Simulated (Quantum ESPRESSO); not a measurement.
# Band extrema and thermoelectric coefficients of GaAs (4H polytype, cell built by hand), part 5 of 6

Aim: where do the bands of GaAs (4H polytype, cell built by hand) have their extrema, how heavy are electrons and holes, and what Seebeck coefficient follows?

Quantum ESPRESSO 7.5; DFT PBEsol, scalar-relativistic, plane waves, GBRV ultrasoft pseudopotentials.

So far, gap on the ground-state mesh (eV): step 2 (a first look on a coarse mesh) 0.465; step 3 (relaxation) 0.452. The relaxed cell has a = 3.992, c = 13.099 Å (conventional setting).

**6. Bands along a path**

The levels are followed along a path through the zone.

A path through the symmetry points, for the eye.

File bands.in:

```
 &control
  verbosity = 'high'
    calculation='bands',
    prefix='x',
    outdir='./tmp',
    pseudo_dir='./pseudo',
 /
 &system
  nbnd = 62
    ibrav=0,
    nat=8,
    ntyp=2,
    ecutwfc=45.0,
    ecutrho=270.0,
    occupations='fixed',
 /
 &electrons
  diago_full_acc = .true.
  diago_thr_init = 1.0d-9
    conv_thr=1.0d-12,
    mixing_beta=0.7,
    electron_maxstep=100,
 /
ATOMIC_SPECIES
 Ga     69.7230  Ga.upf
 As     74.9216  As.upf
CELL_PARAMETERS angstrom
     3.992317418    0.000000000    0.000000000
    -1.996158709    3.457448304    0.000000000
     0.000000000    0.000000000   13.099255631
ATOMIC_POSITIONS crystal
 Ga     0.666666667   0.333333333  -0.000123255
 Ga     0.000000000   0.000000000   0.250368500
 Ga     0.333333333   0.666666667   0.499876745
 Ga     0.000000000   0.000000000   0.750368500
 As     0.666666667   0.333333333   0.187761857
 As     0.000000000   0.000000000   0.436992898
 As     0.333333333   0.666666667   0.687761857
 As     0.000000000   0.000000000   0.936992898
K_POINTS crystal
 75
   0.000000000  0.000000000  0.000000000 1
   0.062500000  0.000000000  0.000000000 1
   0.125000000  0.000000000  0.000000000 1
   0.187500000  0.000000000  0.000000000 1
   0.250000000  0.000000000  0.000000000 1
   0.312500000  0.000000000  0.000000000 1
   0.375000000  0.000000000  0.000000000 1
   0.437500000  0.000000000  0.000000000 1
      [... 67 more points cut here ...]
```

Launch:

```
OMP_NUM_THREADS=1 mpirun -n 4 pw.x -nk 4 -in bands.in > bands.out
```

Output:

```text
[banner, memory and clock lines left out]
Program PWSCF v.7.5

     Atomic positions and unit cell read from directory:
     ./tmp/x.save/

     Message from routine setup:
     using ibrav=0 with symmetry is DISCOURAGED, use correct ibrav instead

     G-vector sticks info

     bravais-lattice index     =            0
     lattice parameter (alat)  =       7.5444  a.u.
     unit-cell volume          =    1220.1802 (a.u.)^3
     number of atoms/cell      =            8
     number of atomic types    =            2
     number of electrons       =        96.00
     number of Kohn-Sham states=           62
     kinetic-energy cutoff     =      45.0000  Ry
     charge density cutoff     =     270.0000  Ry
     Exchange-correlation= SLA  PW   PSX  PSC
                           (   1   4  10   8   0   0   0)

     celldm(1)=   7.544387  celldm(2)=   0.000000  celldm(3)=   0.000000
     celldm(4)=   0.000000  celldm(5)=   0.000000  celldm(6)=   0.000000

     crystal axes: (cart. coord. in units of alat)
               a(1) = (   1.000000   0.000000   0.000000 )
               a(2) = (  -0.500000   0.866025   0.000000 )
               a(3) = (   0.000000   0.000000   3.281116 )

     reciprocal axes: (cart. coord. in units 2 pi/alat)
               b(1) = (  1.000000  0.577350 -0.000000 )
               b(2) = (  0.000000  1.154701  0.000000 )
               b(3) = (  0.000000 -0.000000  0.304774 )

     PseudoPot. # 1 for Ga read from file:
     ./pseudo/Ga.upf
     Pseudo is Ultrasoft + core correction, Zval = 19.0
     Using radial grid of  871 points,  6 beta functions with:
                l(1) =   0
                l(2) =   0
                l(3) =   1
                l(4) =   1
                l(5) =   2
                l(6) =   2
     Q(r) pseudized with  8 coefficients,  rinner =    1.250   1.250   1.250
                                                       1.250   1.250

     PseudoPot. # 2 for As read from file:
     ./pseudo/As.upf
     Pseudo is Ultrasoft + core correction, Zval =  5.0
     Using radial grid of  875 points,  6 beta functions with:
                l(1) =   0
                l(2) =   0
                l(3) =   1
                l(4) =   1
                l(5) =   2
                l(6) =   2
     Q(r) pseudized with  8 coefficients,  rinner =    1.300   1.300   1.300
                                                       1.300   1.300

     atomic species   valence    mass     pseudopotential
     Ga               19.00    69.72300     Ga( 1.00)
     As                5.00    74.92160     As( 1.00)

     12 Sym. Ops. (no inversion) found ( 6 have fractional translation)

   Cartesian axes

     site n.     atom                  positions (alat units)
         1        Ga     tau(   1) = (   0.5000000   0.2886751  -0.0004044  )
         2        Ga     tau(   2) = (   0.0000000   0.0000000   0.8214880  )
         3        Ga     tau(   3) = (  -0.0000000   0.5773503   1.6401535  )
         4        Ga     tau(   4) = (   0.0000000   0.0000000   2.4620459  )
         5        As     tau(   5) = (   0.5000000   0.2886751   0.6160684  )
         6        As     tau(   6) = (   0.0000000   0.0000000   1.4338243  )
         7        As     tau(   7) = (  -0.0000000   0.5773503   2.2566263  )
         8        As     tau(   8) = (   0.0000000   0.0000000   3.0743822  )

   Crystallographic axes

     site n.     atom                  positions (cryst. coord.)
         1        Ga     tau(   1) = (  0.6666667  0.3333333 -0.0001233  )
         2        Ga     tau(   2) = (  0.0000000  0.0000000  0.2503685  )
         3        Ga     tau(   3) = (  0.3333333  0.6666667  0.4998767  )
         4        Ga     tau(   4) = (  0.0000000  0.0000000  0.7503685  )
         5        As     tau(   5) = (  0.6666667  0.3333333  0.1877619  )
         6        As     tau(   6) = (  0.0000000  0.0000000  0.4369929  )
         7        As     tau(   7) = (  0.3333333  0.6666667  0.6877619  )
         8        As     tau(   8) = (  0.0000000  0.0000000  0.9369929  )

     number of k points=    75
                       cart. coord. in units 2pi/alat
        k(    1) = (   0.0000000   0.0000000   0.0000000), wk =   0.0266667
        k(    2) = (   0.0625000   0.0360844   0.0000000), wk =   0.0266667
        k(    3) = (   0.1250000   0.0721688   0.0000000), wk =   0.0266667
        k(    4) = (   0.1875000   0.1082532   0.0000000), wk =   0.0266667
        k(    5) = (   0.2500000   0.1443376   0.0000000), wk =   0.0266667
        k(    6) = (   0.3125000   0.1804220   0.0000000), wk =   0.0266667
        [...]

                       cryst. coord.
        k(    1) = (   0.0000000   0.0000000   0.0000000), wk =   0.0266667
        k(    2) = (   0.0625000   0.0000000   0.0000000), wk =   0.0266667
        k(    3) = (   0.1250000   0.0000000   0.0000000), wk =   0.0266667
        k(    4) = (   0.1875000  -0.0000000   0.0000000), wk =   0.0266667
        k(    5) = (   0.2500000   0.0000000   0.0000000), wk =   0.0266667
        k(    6) = (   0.3125000  -0.0000000   0.0000000), wk =   0.0266667
        [...]

     Dense  grid:    91437 G-vectors     FFT dimensions: (  40,  40, 144)

     Smooth grid:    49659 G-vectors     FFT dimensions: (  36,  36, 108)

     Dynamical RAM for                 wfc:       5.88 MB

     Dynamical RAM for     wfc (w. buffer):       5.88 MB

     Dynamical RAM for           str. fact:       2.79 MB

     Dynamical RAM for           local pot:       0.00 MB

     Dynamical RAM for          nlocal pot:      13.67 MB

     Dynamical RAM for                qrad:       2.64 MB

     Dynamical RAM for          rho,v,vnew:       9.46 MB

     Dynamical RAM for           G-vectors:       5.61 MB

     Dynamical RAM for          h,s,v(r/c):       0.70 MB

     Dynamical RAM for          <psi|beta>:       0.14 MB

     Dynamical RAM for                 psi:      11.77 MB

     Dynamical RAM for                hpsi:      11.77 MB

     Dynamical RAM for                spsi:      11.77 MB

     Dynamical RAM for      wfcinit/wfcrot:      11.86 MB

     Dynamical RAM for           addusdens:      67.32 MB

     The potential is recalculated from file :
     ./tmp/x.save/charge-density

     Starting wfcs are   64 randomized atomic wfcs

     Band Structure Calculation
     Davidson diagonalization with overlap

     Computing kpt #:     1  of    19 on this pool

     Computing kpt #:     2  of    19 on this pool

     Computing kpt #:     3  of    19 on this pool

     Computing kpt #:     4  of    19 on this pool

     Computing kpt #:     5  of    19 on this pool

     Computing kpt #:     6  of    19 on this pool

     Computing kpt #:     7  of    19 on this pool

     Computing kpt #:     8  of    19 on this pool

     Computing kpt #:     9  of    19 on this pool

     Computing kpt #:    10  of    19 on this pool

     Computing kpt #:    11  of    19 on this pool

     Computing kpt #:    12  of    19 on this pool

     Computing kpt #:    13  of    19 on this pool

     Computing kpt #:    14  of    19 on this pool

     Computing kpt #:    15  of    19 on this pool

     Computing kpt #:    16  of    19 on this pool

     Computing kpt #:    17  of    19 on this pool

     Computing kpt #:    18  of    19 on this pool

     Computing kpt #:    19  of    19 on this pool

     ethr =  1.00E-09,  avg # of iterations = 45.1

     End of band structure calculation

          k = 0.0000 0.0000 0.0000 (  6113 PWs)   bands (ev):

   -86.9811 -86.9810 -86.9810 -86.9809 -86.9809 -86.9808 -86.9808 -86.9802
   -86.9789 -86.9789 -86.9786 -86.9786  -7.6749  -7.6389  -7.6343  -7.5924
    -7.5908  -7.5908  -7.5846  -7.5846  -7.5798  -7.5798  -7.5747  -7.5747
    -7.5151  -7.5151  -7.5138  -7.5138  -7.5090  -7.5090  -7.5065  -7.5065
    -5.6106  -4.9236  -4.9093  -3.8389   0.4656   2.9399   2.9774   5.9898
     5.9898   6.4668   6.4668   6.5256   6.5256   7.1026   7.1967   7.1967
     7.6487   7.9781   8.4382   8.7428  10.7675  10.7675  10.9380  11.3449
    11.3449  11.8842  11.8842  12.1587  12.1587  12.9641

          k = 0.0625 0.0361 0.0000 (  6158 PWs)   bands (ev):

   -86.9812 -86.9812 -86.9811 -86.9810 -86.9810 -86.9809 -86.9809 -86.9804
   -86.9790 -86.9790 -86.9789 -86.9788  -7.6759  -7.6408  -7.6371  -7.5946
    -7.5914  -7.5899  -7.5835  -7.5830  -7.5790  -7.5787  -7.5738  -7.5734
    -7.5161  -7.5156  -7.5138  -7.5132  -7.5098  -7.5091  -7.5070  -7.5062
    -5.5690  -4.8857  -4.8715  -3.8071   0.4864   2.9191   2.9567   5.5523
     5.8967   6.0878   6.1617   6.3972   6.4442   6.4659   7.0503   7.1450
     8.2886   8.3886   8.8175   9.1043  10.6923  10.8579  11.0245  11.2106
    11.5019  11.6431  11.9710  12.1106  12.3688  12.8844

          k = 0.1250 0.0722 0.0000 (  6182 PWs)   bands (ev):

   -86.9813 -86.9813 -86.9812 -86.9812 -86.9810 -86.9809 -86.9809 -86.9805
   -86.9792 -86.9791 -86.9790 -86.9789  -7.6788  -7.6462  -7.6444  -7.6047
[...]
11.5994  11.9243  12.0727  12.2764  12.5341  12.8861

          k = 0.1875 0.1083 0.0000 (  6208 PWs)   bands (ev):

[...]
9.0874   9.2403   9.4556  10.0255  10.7010  10.8907  11.4032  11.5677
    11.9003  12.2644  12.5087  12.5118  12.7518  13.5968

     [... levels at further points cut ...]
          k = 0.3333 0.5774 0.0000 (  6222 PWs)   bands (ev):

   -86.9815 -86.9814 -86.9814 -86.9813 -86.9811 -86.9810 -86.9808 -86.9808
   -86.9793 -86.9793 -86.9792 -86.9792  -7.6924  -7.6893  -7.6872  -7.6872
    -7.5694  -7.5694  -7.5604  -7.5563  -7.5563  -7.5553  -7.5518  -7.5518
    -7.5207  -7.5207  -7.5174  -7.5146  -7.5146  -7.5140  -7.5069  -7.5069
    -3.3079  -3.2597  -3.2597  -3.2571   0.4480   0.6462   0.6462   0.9104
     2.8886   2.8886   3.8505   3.8505   4.1179   4.8537   4.8537   5.4817
     9.2849  10.0709  10.0709  10.4603  10.4603  12.0204  13.1797  13.1797
    13.3878  13.5541  14.2015  14.3037  14.3037  14.5524

     XML data file, pseudopotentials, collected wavefunctions
```

Elapsed: 2.5 min, on 4 MPI ranks of Arm Neoverse V2, shared host; peak memory 0.13 GiB.

The electronic bands at the labelled points (eV, zero at the Fermi or highest occupied level of the dense run; v1 is the highest filled band, c1 the lowest empty one):

```csv
point,v4,v3,v2,v1,c1,c2,c3,c4
Γ,-0.67,-0.09,0.00,0.00,0.45,0.78,1.24,1.55
halfway,-1.51,-1.51,-0.93,-0.66,1.73,1.88,2.15,2.72
M,-2.08,-2.08,-1.54,-1.19,0.97,1.09,1.34,2.12
halfway,-2.48,-2.41,-1.84,-1.78,1.69,1.98,2.91,3.59
K,-3.08,-2.34,-2.34,-1.72,2.09,2.87,2.87,3.26
halfway,-2.24,-1.95,-1.49,-0.97,2.63,2.77,2.92,3.23
Γ,-0.67,-0.09,0.00,0.00,0.45,0.78,1.24,1.55
halfway,-0.46,-0.46,-0.07,-0.07,0.82,1.11,1.15,1.66
A,-0.24,-0.24,-0.24,-0.24,0.94,0.94,1.65,1.65
halfway,-1.28,-1.28,-0.95,-0.95,1.58,1.58,2.42,2.42
L,-2.21,-2.21,-1.50,-1.50,1.39,1.39,1.95,1.95
halfway,-2.67,-2.67,-1.82,-1.82,2.41,2.41,2.71,2.71
H,-2.46,-2.46,-2.13,-2.13,2.09,2.09,3.31,3.31
halfway,-1.83,-1.83,-1.12,-1.12,2.23,2.23,3.30,3.30
A,-0.24,-0.24,-0.24,-0.24,0.94,0.94,1.65,1.65
jump to L,-2.21,-2.21,-1.50,-1.50,1.39,1.39,1.95,1.95
halfway,-2.22,-1.80,-1.79,-1.27,1.23,1.28,1.46,2.02
M,-2.08,-2.08,-1.54,-1.19,0.97,1.09,1.34,2.12
jump to H,-2.46,-2.46,-2.13,-2.13,2.09,2.09,3.31,3.31
halfway,-2.90,-2.23,-2.23,-1.96,2.35,2.35,2.45,4.03
K,-3.08,-2.34,-2.34,-1.72,2.09,2.87,2.87,3.26
```

The path shows a direct gap of 0.45 eV (valence top at Γ, conduction bottom at Γ).

[end of part 5 of 6]

[Launcher and loader lines and one remark on files are left out of these logs.]

[Logs are printed without paths, hosts, clocks, repeated set-up lines and the standing remarks that a program may print on its own settings, such as how far it seeks lower states.]

[Hosts, paths, dates, database ids (printed as entryN), source tags and the programs' standing remarks are cut or masked in the printed files.]
